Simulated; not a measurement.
## SrTe (001) on Nb(100): work function and capacitance

How does SrTe (001) on Nb(100) act as a gate dielectric or work-function layer?

Calculated with an electronic-structure code; plane-wave DFT, PBEsol, built-in PAW.

**1. Starting point**

The cell holds 10 atoms: 10 Nb. Cell: a = 4.709 Å, b = 4.709 Å, c = 24.552 Å, α = 90.0°, β = 90.0°, γ = 90.0°. Vacuum lies along c.

**2. The bare metal**

The metal alone, strained to the film's lattice, gives the work function from which the change is counted. The dipole correction removes the false field that a one-sided slab makes across the periodic vacuum, so each face gets a flat vacuum level of its own.

input.yaml reads:

```yaml
crystal:
  lattice:
    - [4.70933116, 0.0, 0.0]
    - [0.0, 4.70933116, 0.0]
    - [0.0, 0.0, 24.5523894266]
  atoms:
    - { symbol: Nb, position: [0.0, 0.0, 0.3665631008] }
    - { symbol: Nb, position: [0.5, 0.5, 0.3665631008] }
    - { symbol: Nb, position: [0.0, 0.5, 0.4332815504] }
    - { symbol: Nb, position: [0.5, 0.0, 0.4332815504] }
    - { symbol: Nb, position: [0.0, 0.0, 0.5] }
    - { symbol: Nb, position: [0.5, 0.5, 0.5] }
    - { symbol: Nb, position: [0.0, 0.5, 0.5667184496] }
    - { symbol: Nb, position: [0.5, 0.0, 0.5667184496] }
    - { symbol: Nb, position: [0.0, 0.0, 0.6334368992] }
    - { symbol: Nb, position: [0.5, 0.5, 0.6334368992] }
kpoints:
  mp_grid: { grid: [8, 8, 1] }
hamiltonian:
  xc: pbesol
scf:
  occupations: { method: fermi_dirac, width: 0.1 }
  convergence: { dr2_threshold: 1.0e-09 }
efield:
  axis: 3
  dipole_correction: true
  ramp_position: 0.97
  ramp_width: 0.06
relax:
  f_tol: 0.01
  max_steps: 90
  constraints: [{ sites: [0, 1, 2, 3] }]
output:
  write_potential: true
  write_density: true
  volumetric_format: npy
```

Run with:

```bash
dft run input.yaml --threads 4 --pin off --max-ram 12288MiB --backend cpu --events-out ev --progress --plain --runs-dir out
```

Numbers of over 12 decimals in the logs are rounded to 6 here.

What it wrote:

```text
Engine: dft, aarch64-unknown-linux-gnu
Pseudopotentials: kind: paw
Pseudopotential: Nb, paw, valence charge 13, recommended cutoff 420 eV (normal), Nb.paw
Functional definition: PBEsol
  exchange = pbesol_x
  correlation = pbesol_c
Crystal: 10 atoms, lattice volume = 544.518 Å³
Basis set: ecut = 420 eV, 10627 PW (Γ), exchange–correlation on 64×64×360 points (8 copies of the dense FFT grid, shifted against one another)
Bands: 78, of which v1, the nominal top of the filled ones, is band 65 counted from 1 (64 counted from 0)
Symmetry: 16 space group operations
k-points: 15 of 64
Non-local potential: Nb, projectors of the file, l = 0: 3, l = 1: 2, l = 2: 2, l = 3: 1
PAW form: soft (Blöchl's): semilocal exchange-correlation on the pseudo side does not see the compensation charge
PAW frozen core: Nb, regenerated for the run's functional, and the local potential with it (the file was generated under x = pbe(κ = 0.804, μ = 0.219515), c = pbe(β = 0.066725))
PAW one-centre angular grid: Nb, 590 points (default); XC on 64 Gauss nodes
Initial density: superposition of atomic densities (neutral atoms: chi_scale 0, normalization atom), corrected by the library's trained network
Initial wavefunctions: pseudopotential atomic-orbital guess
Functional: x = pbesol(κ = 0.804, μ = 0.123457), c = pbesol(β = 0.046)
SCF iter   1: F=—  HF=-44946.812559 eV  |F-HF|=—  |Δ(HF+E_count)|=         —  Δρ=8.87e-3  dr2=5.58e0  ethr=1.77e-3  p=-0.000 e·Å  D=-3.28e-14 V/Å  ΔV_dip=0.00 eV  dr2_dipole=4.75e-10  V_vac-E_F(+/−)=4.04/4.04 eV  ⟨swp⟩=10.2  Hψ=5447  notcnv=0
efield: sawtooth ramp at fractional position 0.9700 (set: `efield.ramp_position`, or a place that a band, a saddle search or an elastic batch's reference lends), width 0.0600; the density the first Hamiltonian is built on has a dipole p = -0.000 e·Å; the dipole correction subtracts the counter field D = -3.28e-14 V/Å, which shifts the + side's vacuum level by +0.00 eV against the − side's; the planar-averaged density in the ramp window peaks in size at 1.5e-5 e/Å³
preconditioner: auto → LDOS  [metal: Δε(μ)=0.011 eV  Ē_g=2.860 eV  σ=0.100 eV  W_gap=0.03  n_scr=104 (ndim 8)  ℏωp=11.3 eV  f_vac=0.572  D(μ)=12.37/eV (n_scr^D=78)  β→1.0]
SCF iter   2: F=—  HF=-44946.673455 eV  |F-HF|=—  |Δ(HF+E_count)|=   1.39e-1  Δρ=5.59e-3  dr2=2.11e0  ethr=1.77e-3  p=-0.000 e·Å  D=-1.40e-6 V/Å  ΔV_dip=0.00 eV  dr2_dipole=8.46e-10  V_vac-E_F(+/−)=3.66/3.66 eV  ⟨swp⟩=2.9  Hψ=1718  notcnv=0
SCF iter   3: F=—  HF=-44946.602748 eV  |F-HF|=—  |Δ(HF+E_count)|=   7.07e-2  Δρ=6.75e-4  dr2=5.47e-3  ethr=1.62e-3  p=-0.000 e·Å  D=-1.22e-6 V/Å  ΔV_dip=0.00 eV  dr2_dipole=3.32e-11  V_vac-E_F(+/−)=3.78/3.78 eV  ⟨swp⟩=1.9  Hψ=1304  notcnv=0
SCF iter   4: F=—  HF=-44946.607197 eV  |F-HF|=—  |Δ(HF+E_count)|=   4.45e-3  Δρ=4.03e-4  dr2=3.35e-3  ethr=4.21e-6  p=0.000 e·Å  D=2.73e-7 V/Å  ΔV_dip=-0.00 eV  dr2_dipole=2.43e-10  V_vac-E_F(+/−)=3.77/3.77 eV  ⟨swp⟩=3.2  Hψ=1763  notcnv=0
SCF iter   5: F=—  HF=-44946.607017 eV  |F-HF|=—  |Δ(HF+E_count)|=   1.79e-4  Δρ=9.50e-5  dr2=8.03e-5  ethr=2.57e-6  p=0.000 e·Å  D=2.41e-7 V/Å  ΔV_dip=-0.00 eV  dr2_dipole=1.11e-13  V_vac-E_F(+/−)=3.77/3.77 eV  ⟨swp⟩=2.0  Hψ=1513  notcnv=0
SCF iter   6: F=—  HF=-44946.607190 eV  |F-HF|=—  |Δ(HF+E_count)|=   1.72e-4  Δρ=3.19e-5  dr2=6.30e-5  ethr=6.18e-8  p=0.000 e·Å  D=7.67e-8 V/Å  ΔV_dip=-0.00 eV  dr2_dipole=8.14e-13  V_vac-E_F(+/−)=3.77/3.77 eV  ⟨swp⟩=3.2  Hψ=1974  notcnv=0
SCF iter   7: F=—  HF=-44946.607190 eV  |F-HF|=—  |Δ(HF+E_count)|=   2.29e-7  Δρ=1.16e-5  dr2=1.59e-6  ethr=4.85e-8  p=0.000 e·Å  D=5.56e-8 V/Å  ΔV_dip=-0.00 eV  dr2_dipole=1.03e-12  V_vac-E_F(+/−)=3.78/3.78 eV  ⟨swp⟩=2.0  Hψ=1314  notcnv=0
SCF iter   8: F=—  HF=-44946.607519 eV  |F-HF|=—  |Δ(HF+E_count)|=   3.29e-4  Δρ=4.90e-6  dr2=6.84e-7  ethr=1.22e-9  p=0.000 e·Å  D=3.36e-8 V/Å  ΔV_dip=-0.00 eV  dr2_dipole=1.10e-13  V_vac-E_F(+/−)=3.78/3.78 eV  ⟨swp⟩=2.7  Hψ=2079  notcnv=0
SCF iter   9: F=—  HF=-44946.607519 eV  |F-HF|=—  |Δ(HF+E_count)|=   1.00e-7  Δρ=2.41e-6  dr2=5.72e-8  ethr=5.26e-10  p=0.000 e·Å  D=1.52e-8 V/Å  ΔV_dip=-0.00 eV  dr2_dipole=6.20e-16  V_vac-E_F(+/−)=3.78/3.78 eV  ⟨swp⟩=2.0  Hψ=1695  notcnv=0
SCF iter  10: F=—  HF=-44946.607519 eV  |F-HF|=—  |Δ(HF+E_count)|=   8.83e-9  Δρ=5.90e-7  dr2=3.13e-9  ethr=4.40e-11  p=0.000 e·Å  D=7.56e-9 V/Å  ΔV_dip=-0.00 eV  dr2_dipole=7.74e-15  V_vac-E_F(+/−)=3.78/3.78 eV  ⟨swp⟩=2.9  Hψ=2428  notcnv=0
SCF iter  11: F=-44946.607519 eV  HF=-44946.607519 eV  |F-HF|=5.68e-10  |Δ(HF+E_count)|=   5.76e-9  Δρ=1.87e-7  dr2=7.80e-10  ethr=1.00e-12  p=0.000 e·Å  D=2.37e-9 V/Å  ΔV_dip=-0.00 eV  dr2_dipole=1.05e-14  V_vac-E_F(+/−)=3.78/3.78 eV  ⟨swp⟩=9.5  Hψ=7345  notcnv=0
SCF 1 converged in 11 iterations: F = -44946.607519 eV  dr2 = 7.80e-10
  greatest PAW one-centre occupation: 0.998 electrons in one spin orbital (limit 2), on the Nb atom at site 7 (counted from 0), in its partial waves of l = 0
relax step   1: F+E_penalty+E_count = -44946.60751886 eV  Δ(F+E_penalty+E_count) = +0.000e0 eV  max|allowed force component| = 1.646e0 eV/Å  Δτ_max = 0.0000 Å  (11 SCF iters, accepted)
Initial density: handed on by an earlier stage of this run
Initial wavefunctions: those handed on with the density
iter 1 solved again at ethr=2.78e-3 eV; its pass at ethr=3.10e-3 eV (dr2=3.62e0 eV) is discarded
SCF iter   1: F=—  HF=-44947.290100 eV  |F-HF|=—  |Δ(HF+E_count)|=         —  Δρ=1.26e-2  dr2=4.55e0  ethr=2.78e-3  p=-0.000 e·Å  D=-3.96e-9 V/Å  ΔV_dip=0.00 eV  dr2_dipole=9.01e-1  V_vac-E_F(+/−)=3.85/3.85 eV  ⟨swp⟩=1.1  Hψ=4035  notcnv=0
efield: sawtooth ramp at fractional position 0.9700 (set: `efield.ramp_position`, or a place that a band, a saddle search or an elastic batch's reference lends), width 0.0600; the density the first Hamiltonian is built on has a dipole p = -0.000 e·Å; the dipole correction subtracts the counter field D = -3.96e-9 V/Å, which shifts the + side's vacuum level by +0.00 eV against the − side's; the planar-averaged density in the ramp window peaks in size at 4.1e-7 e/Å³
preconditioner: auto → LDOS  [metal: Δε(μ)=0.036 eV  Ē_g=2.900 eV  σ=0.100 eV  W_gap=0.09  n_scr=104 (ndim 8)  ℏωp=11.3 eV  f_vac=0.576  D(μ)=11.22/eV (n_scr^D=70)  β→1.0]
SCF iter   2: F=—  HF=-44947.080936 eV  |F-HF|=—  |Δ(HF+E_count)|=   2.09e-1  Δρ=5.82e-3  dr2=3.66e-1  ethr=2.78e-3  p=0.013 e·Å  D=4.38e-3 V/Å  ΔV_dip=-0.11 eV  dr2_dipole=8.87e-6  V_vac-E_F(+/−)=3.69/3.80 eV  ⟨swp⟩=2.8  Hψ=1821  notcnv=0
[...]
SCF iter  10: F=—  HF=-44947.090781 eV  |F-HF|=—  |Δ(HF+E_count)|=   4.38e-8  Δρ=4.14e-7  dr2=1.94e-9  ethr=1.89e-11  p=0.012 e·Å  D=3.85e-3 V/Å  ΔV_dip=-0.09 eV  dr2_dipole=1.51e-10  V_vac-E_F(+/−)=3.69/3.78 eV  ⟨swp⟩=2.6  Hψ=2104  notcnv=0
SCF iter  11: F=-44947.090781 eV  HF=-44947.090781 eV  |F-HF|=2.62e-10  |Δ(HF+E_count)|=   3.75e-9  Δρ=1.28e-7  dr2=2.10e-10  ethr=1.00e-12  p=0.012 e·Å  D=3.85e-3 V/Å  ΔV_dip=-0.09 eV  dr2_dipole=3.53e-12  V_vac-E_F(+/−)=3.69/3.78 eV  ⟨swp⟩=9.3  Hψ=7239  notcnv=0
SCF 3 converged in 11 iterations: F = -44947.090781 eV  dr2 = 2.10e-10
relax step   3: F+E_penalty+E_count = -44947.09078142 eV  Δ(F+E_penalty+E_count) = -5.990e-2 eV  max|allowed force component| = 3.278e-1 eV/Å  Δτ_max = 0.1945 Å  (11 SCF iters, accepted)
[...]
relax step   4: F+E_penalty+E_count = -44947.11556952 eV  Δ(F+E_penalty+E_count) = -2.479e-2 eV  max|allowed force component| = 4.071e-2 eV/Å  Δτ_max = 0.0709 Å  (10 SCF iters, accepted)
SCF iter   1: F=—  HF=-44947.115483 eV  |F-HF|=—  |Δ(HF+E_count)|=         —  Δρ=3.99e-4  dr2=3.25e-3  ethr=7.28e-5  p=0.013 e·Å  D=4.47e-3 V/Å  ΔV_dip=-0.11 eV  dr2_dipole=2.46e-4  V_vac-E_F(+/−)=3.67/3.78 eV  ⟨swp⟩=1.5  Hψ=1484  notcnv=0
efield: sawtooth ramp at fractional position 0.9700 (set: `efield.ramp_position`, or a place that a band, a saddle search or an elastic batch's reference lends), width 0.0600; the density the first Hamiltonian is built on has a dipole p = 0.013 e·Å; the dipole correction subtracts the counter field D = 4.47e-3 V/Å, which shifts the + side's vacuum level by -0.11 eV against the − side's; the planar-averaged density in the ramp window peaks in size at 2.6e-7 e/Å³
preconditioner: auto → LDOS  [metal: Δε(μ)=0.047 eV  Ē_g=2.912 eV  σ=0.100 eV  W_gap=0.12  n_scr=104 (ndim 8)  ℏωp=11.3 eV  f_vac=0.581  D(μ)=11.23/eV (n_scr^D=70)  β→1.0]
SCF iter   2: F=—  HF=-44947.115363 eV  |F-HF|=—  |Δ(HF+E_count)|=   1.20e-4  Δρ=1.71e-4  dr2=8.57e-4  ethr=2.50e-6  p=0.014 e·Å  D=4.67e-3 V/Å  ΔV_dip=-0.11 eV  dr2_dipole=1.22e-5  V_vac-E_F(+/−)=3.67/3.78 eV  ⟨swp⟩=1.9  Hψ=1436  notcnv=0
SCF iter   3: F=—  HF=-44947.115323 eV  |F-HF|=—  |Δ(HF+E_count)|=   3.93e-5  Δρ=5.27e-5  dr2=9.39e-5  ethr=6.59e-7  p=0.014 e·Å  D=4.49e-3 V/Å  ΔV_dip=-0.11 eV  dr2_dipole=1.17e-5  V_vac-E_F(+/−)=3.67/3.78 eV  ⟨swp⟩=2.0  Hψ=1489  notcnv=0
SCF iter   4: F=—  HF=-44947.115485 eV  |F-HF|=—  |Δ(HF+E_count)|=   1.62e-4  Δρ=1.50e-5  dr2=3.57e-6  ethr=7.22e-8  p=0.014 e·Å  D=4.49e-3 V/Å  ΔV_dip=-0.11 eV  dr2_dipole=4.70e-7  V_vac-E_F(+/−)=3.67/3.78 eV  ⟨swp⟩=2.3  Hψ=1614  notcnv=0
SCF iter   5: F=—  HF=-44947.115807 eV  |F-HF|=—  |Δ(HF+E_count)|=   3.21e-4  Δρ=3.10e-6  dr2=8.96e-8  ethr=2.75e-9  p=0.013 e·Å  D=4.48e-3 V/Å  ΔV_dip=-0.11 eV  dr2_dipole=1.32e-9  V_vac-E_F(+/−)=3.67/3.78 eV  ⟨swp⟩=3.1  Hψ=1795  notcnv=0
SCF iter   6: F=—  HF=-44947.115807 eV  |F-HF|=—  |Δ(HF+E_count)|=   8.76e-8  Δρ=1.59e-6  dr2=5.19e-8  ethr=6.89e-11  p=0.013 e·Å  D=4.47e-3 V/Å  ΔV_dip=-0.11 eV  dr2_dipole=1.06e-8  V_vac-E_F(+/−)=3.67/3.78 eV  ⟨swp⟩=3.0  Hψ=2184  notcnv=0
SCF iter   7: F=—  HF=-44947.115807 eV  |F-HF|=—  |Δ(HF+E_count)|=   2.01e-8  Δρ=5.84e-7  dr2=1.09e-8  ethr=3.99e-11  p=0.013 e·Å  D=4.46e-3 V/Å  ΔV_dip=-0.11 eV  dr2_dipole=8.76e-10  V_vac-E_F(+/−)=3.67/3.78 eV  ⟨swp⟩=2.0  Hψ=1368  notcnv=0
SCF iter   8: F=-44947.115807 eV  HF=-44947.115807 eV  |F-HF|=5.82e-11  |Δ(HF+E_count)|=  6.40e-10  Δρ=1.51e-7  dr2=5.16e-10  ethr=1.00e-12  p=0.013 e·Å  D=4.46e-3 V/Å  ΔV_dip=-0.11 eV  dr2_dipole=8.05e-12  V_vac-E_F(+/−)=3.67/3.78 eV  ⟨swp⟩=7.5  Hψ=7570  notcnv=0
SCF 5 converged in 8 iterations: F = -44947.115807 eV  dr2 = 5.16e-10
relax step   5: F+E_penalty+E_count = -44947.11580689 eV  Δ(F+E_penalty+E_count) = -2.374e-4 eV  max|allowed force component| = 4.332e-3 eV/Å  Δτ_max = 0.0067 Å  (8 SCF iters, accepted)
NSCF: frozen V_eff on 15 k-points
the band table was solved once a step of the walk had ended and its energy, with any forces and stress, was formed, with the checks that follow a solve (5170 applications of the Hamiltonian). They found nothing against the state; the energy, forces and stress were not computed again (output.eigenvalues in the input reference)
WARN: The output density's exchange-correlation potential varies sharply where the density is thin. Do not read a vacuum level from v_tot or v_xc, or from such a field of the output density. On a cell that repeats whose density bears no net charge and no dipole along the vacuum's axis use v_es (v_loc + v_h of the components); under efield.dipole_correction with no amplitude use v_es + v_field, which holds any externa [...]
SCF converged after 8 iterations
Free energy (F): -44947.115807 eV
Harris-Foulkes:  -44947.115807 eV  (|F-HF|=5.82e-11)
Internal energy: -44946.731992 eV  (E = F + TS)
E sigma→0 (E₀):  -44946.923900 eV
Entropy (-TS):   -0.383815 eV (-38.381 meV/atom)
Fermi energy:    3.521217 eV
Dipole field:    D = 0.004456 V/Å  (p = 0.013409 e·Å, saw-weighted, corrected)
Work function:   Φ+ = 3.6738 eV   Φ− = 3.7832 eV
Levels:          The Fermi level and band energies are counted from a zero that moves with the ramp; work functions are not
--- Per-component energies (eV) ---
  E_band       = -2550.988678
  E_kinetic    = 3934.382449
  E_local      = -137789.989765  (includes V_loc(G=0)·N_el)
  E_nonlocal   = 1222.281628
  E_hartree    = 66641.499009
  E_xc         = -1733.585659
  E_vxc        = -2110.122576  (∫ρ·V_xc dr)
  E_paw        = -30178.972627  (= ΣΔE_a)
  E_vpaw       = -1090.588624  (= ΣTr[D̂ρ^β])
  E_aug_tail   = 0.000060  (compensation charges beyond the density's cutoff)
  E_efield     = 0.000030  (sawtooth field / dipole correction)
  E_vefield    = 0.045134  (∫n·V_field dr)
  E_ewald      = 52955.765794
  E_core_change = 1.887089  (= ΣΔE_core)
  E_smearing   = -0.383815  (= −TS)
  E_closure    = -0.000000  (closes the sum)
  Σ components = -44947.115807   (vs F -44947.115807, Δ=0.00e0)
--- Forces (eV/Å), atoms counted from 1 ---
  atom   1  Nb     0.00000000    -0.00000000     1.71171393
  atom   2  Nb     0.00000000    -0.00000000     1.71171393
  atom   3  Nb     0.00000000     0.00000000    -1.71052181
  atom   4  Nb     0.00000000     0.00000000    -1.71052181
  atom   5  Nb    -0.00000000     0.00000000    -0.00191953
  atom   6  Nb    -0.00000000     0.00000000    -0.00191953
  atom   7  Nb     0.00000000     0.00000000     0.00433197
  atom   8  Nb     0.00000000     0.00000000     0.00433197
  atom   9  Nb    -0.00000000    -0.00000000    -0.00359584
  atom  10  Nb    -0.00000000     0.00000000    -0.00359584
  max |Σ_I F_I| component: 1.74e-5 eV/Å
--- Band table (eV; the first three rows and the last of 15) ---
  k-point 0: bands = [... 61 lower, 3.5877, 3.6688, 3.7561, 3.7561, 3.7853, 3.9422, 3.9422, 4.2560, ... 9 higher]
  k-point 1: bands = [... 61 lower, 3.3871, 3.4634, 3.5609, 3.7347, 3.7930, 3.8487, 3.9079, 4.2176, ... 9 higher]
  k-point 2: bands = [... 61 lower, 3.0196, 3.0611, 3.1453, 3.3970, 3.7747, 3.8082, 3.9872, 4.1213, ... 9 higher]
  k-point 14: bands = [... 61 lower, 3.0003, 3.1543, 3.1543, 3.4245, 3.4245, 4.0968, 4.0968, 4.2835, ... 9 higher]
--- Relaxed structure (5 steps of the walk, 5 accepted, 0 SCFs on fresh bases) ---
  F+E_penalty+E_count = -44947.11580689 eV   max|allowed force component| = 4.332e-3 eV/Å
  atoms:
    - { symbol: Nb, position: [0.0, 0.0, 0.3665631008] }
    - { symbol: Nb, position: [0.500000, 0.500000, 0.3665631008] }
    - { symbol: Nb, position: [0.0, 0.500000, 0.433282] }
    - { symbol: Nb, position: [0.500000, 0.0, 0.433282] }
    - { symbol: Nb, position: [0, 0.0, 0.497662] }
    - { symbol: Nb, position: [0.500000, 0.500000, 0.497662] }
    - { symbol: Nb, position: [0, 0.500000, 0.565458] }
    - { symbol: Nb, position: [0.500000, 0, 0.565458] }
    - { symbol: Nb, position: [0, 0, 0.621189] }
    - { symbol: Nb, position: [0.500000, 0.500000, 0.621189] }
```

Elapsed: 83 s, on 4 threads of Arm Neoverse V1, shared host; peak memory 1.3 GiB; 5.5 min of CPU time.

The steps of the relaxation:

| step | energy less that of the first step (eV) | largest force component (eV/Å) |
| --- | --- | --- |
| 1 | 0.0000 | 1.6456 |
| 2 | -0.4234 | 0.6670 |
| 3 | -0.4833 | 0.3278 |
| 4 | -0.5081 | 0.0407 |
| 5 | -0.5083 | 0.0043 |

The run keeps the 16 symmetry operations that it works with, so distortions that break them were not tested.

The atoms that moved most (Å):

| atom | dx | dy | dz | length |
| --- | --- | --- | --- | --- |
| Nb10 | 0.000 | 0.000 | -0.301 | 0.301 |
| Nb9 | 0.000 | 0.000 | -0.301 | 0.301 |
| Nb6 | 0.000 | 0.000 | -0.057 | 0.057 |
| Nb5 | 0.000 | 0.000 | -0.057 | 0.057 |
| Nb8 | 0.000 | 0.000 | -0.031 | 0.031 |
| Nb7 | 0.000 | 0.000 | -0.031 | 0.031 |

This step gave:

| Item | Value |
| --- | --- |
| energy at zero smearing | -44946.9239 eV |
| work function, upper face | 3.674 eV |
| work function, lower face | 3.783 eV |
| dipole along the normal | 0.01341 e·Å |
| step between the vacuum levels | -0.1094 eV |

Running mean over 1.638 and then 3.33 Å of the planar mean; the ramp of the sawtooth is left out. Table of electron's electrostatic potential energy less the Fermi level by z:

z (Å), electron's electrostatic potential energy less the Fermi level (eV) and a bar from the least value:
```
      3.5        3.8 ##############################
      4.0        3.8 ##############################
      4.5        3.8 ##############################
      5.0        3.7 ##############################
      5.5        3.6 ##############################
      6.0        3.3 #############################
      6.5        2.5 ###########################
      7.0        0.9 ########################
      7.5       -1.2 ####################
      8.0       -3.3 ################
      8.5       -5.5 ############
      9.0       -7.5 ########
      9.5       -9.3 #####
     10.0      -10.5 ##
     10.5      -10.9 #
     11.0      -11.0 #
     11.5      -10.9 #
     12.0      -11.0 #
     12.5      -11.1 #
     13.0      -11.4 
     13.5      -11.6 
     14.0      -11.5 
     14.5      -10.8 ##
     15.0       -9.4 ####
     15.5       -7.4 ########
     16.0       -5.1 #############
     16.5       -2.6 ##################
     17.0       -0.2 ######################
     17.5        1.7 ##########################
     18.0        2.9 ############################
     18.5        3.4 #############################
     19.0        3.6 ##############################
     19.5        3.6 ##############################
     20.0        3.7 ##############################
     20.5        3.7 ##############################
     21.0        3.7 ##############################
     21.5        3.7 ##############################
```

The relaxation took 5 steps and lowered the energy by 0.51 eV; the largest force on the free atoms ends at 0.0043 eV/Å.

The work function of the upper face is 3.67 eV.

(Continued in part 2 of 5.)

[Logs are printed without paths, hosts, clocks, repeated set-up lines and the standing remarks that a program may print on its own settings, such as how far it seeks lower states.]

[Hosts, paths, dates, database ids (printed as entryN), source tags and the programs' standing remarks are cut or masked in the printed files.]

[Maps of the electrostatic potential energy from the program leave out the sawtooth potential of an applied field or a dipole correction, so their vacuum need not be flat; planar profiles and work functions include it.]
